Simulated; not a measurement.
# Settings and their price: AlN/GaN superlattice along [0001] (64 atoms)

The cell holds 64 atoms: 24 Al, 32 N and 8 Ga. Cell: a = 6.378 Å, b = 6.378 Å, c = 19.950 Å, α = 90.0°, β = 90.0°, γ = 120.0°. It derives from AlN and GaN. Wurtzite lattice with in-plane constant 3.189 Å; 3 periods of AlN and 1 of GaN along [0001], 2 x 2 in-plane cells; the two parts stretched along z by 0.9492 and 1.0; every coordinate displaced by a Gaussian of 0.02 Å. Regions: AlN, 48 atoms (24 Al and 24 N); GaN, 16 atoms (8 Ga and 8 N).

Geometry: as built.

Reference run: Kohn-Sham DFT, PBE, PAW (set soft_2), plane waves, cutoff 420 eV, k-mesh 3×3×1, fermi-dirac smearing of 0.05 eV.

| Quantity | Value |
| --- | --- |
| r.m.s. force component | 0.7251 eV/Å |
| pressure | -0.176 GPa |
| gap (highest filled to lowest empty level) | 2.713 eV |
| SCF cycles | 9 |
| time | 36 s on 4 threads of INTEL XEON PLATINUM 8581C at 2.30GHz (Emerald Rapids), shared host |

Q: Estimate how much each variant changes the results, and its time and memory.
- functional PBEsol
- cutoff 250 eV
- cutoff 600 eV
- own harder PAW set (1020 eV)
- functional r2SCAN (500 eV)
- accuracy high
- support functions medium
- Γ point alone

Differences are against the plane-wave reference (Kohn-Sham DFT, PBE, PAW (set soft_2), plane waves), whose r.m.s. force component is 0.725 eV/Å. Energies are set beside the reference only for runs with its functional, potentials and electron count. The program adds a Pulay correction for the finite basis to its stress, so pressure follows the cutoff otherwise than in a code without one. Times are for 4 threads of INTEL XEON PLATINUM 8581C at 2.30GHz (Emerald Rapids), shared host. The reference's time includes the DOS, ELF and grids, which some other runs skip.

| run | Δ force, r.m.s. (meV/Å) | share of r.m.s. force (%) | Δ energy (meV/atom) | Δ pressure (GPa) | Δ gap (eV) | cycles | time | host memory (GiB) |
| --- | --- | --- | --- | --- | --- | --- | --- | --- |
| reference | - | - | - | - | - | 9 | 36 s | 3.4 |
| functional PBEsol | 36.4 | 5.02 | - | -4.04 | -0.0575 | 10 | 25 s | 3.4 |
| cutoff 250 eV | 129 | 17.8 | 692 | 5.28 | -0.328 | 10 | 13 s | 1.9 |
| cutoff 600 eV | 0.322 | 0.0444 | -2.85 | -0.0147 | 0.002 | 9 | 41 s | 5.3 |
| own harder PAW set (1020 eV) | 2.50 | 0.345 | - | -0.0934 | 0.0153 | 11 | 3 min | 6.6 |
| functional r2SCAN (500 eV) | 23.2 | 3.20 | - | -5.02 | 0.494 | 9 | 41 s | 5.1 |
| accuracy high | 0.019 | 0.0027 | 0 | 1.0e-4 | 0 | 12 | 26 s | 3.5 |
| support functions medium | 0.773 | 0.107 | -3.33 | 0.0146 | 0.0033 | 13 | 53 s | 1.7 |
| Γ point alone | 134 | 18.5 | 315 | 1.32 | -0.138 | 10 | 3.5 s | 0.94 |

Among the changes of functional, dispersion, potentials or spin set against this reference, functional PBEsol moves the forces most, by 36 meV/Å r.m.s. (5.0 %). Among numerical settings the force difference runs from 0.019 meV/Å (accuracy high) to 134 meV/Å (Γ point alone). At 64 atoms the run with support functions medium takes roughly 1.4 times the time of plane waves (whose run also made extra analyses, so the like-for-like ratio is larger), in 13 SCF cycles against 9. Differences between support functions and plane waves include what basis error the plane-wave run still has. The cell is under 6 Å thick along two periodic directions, so every atom has periodic images of itself close by, which move with it and show among its neighbours and in g(r).

[Hosts, paths, dates, database ids (printed as entryN), source tags and the programs' standing remarks are cut or masked in the printed files.]
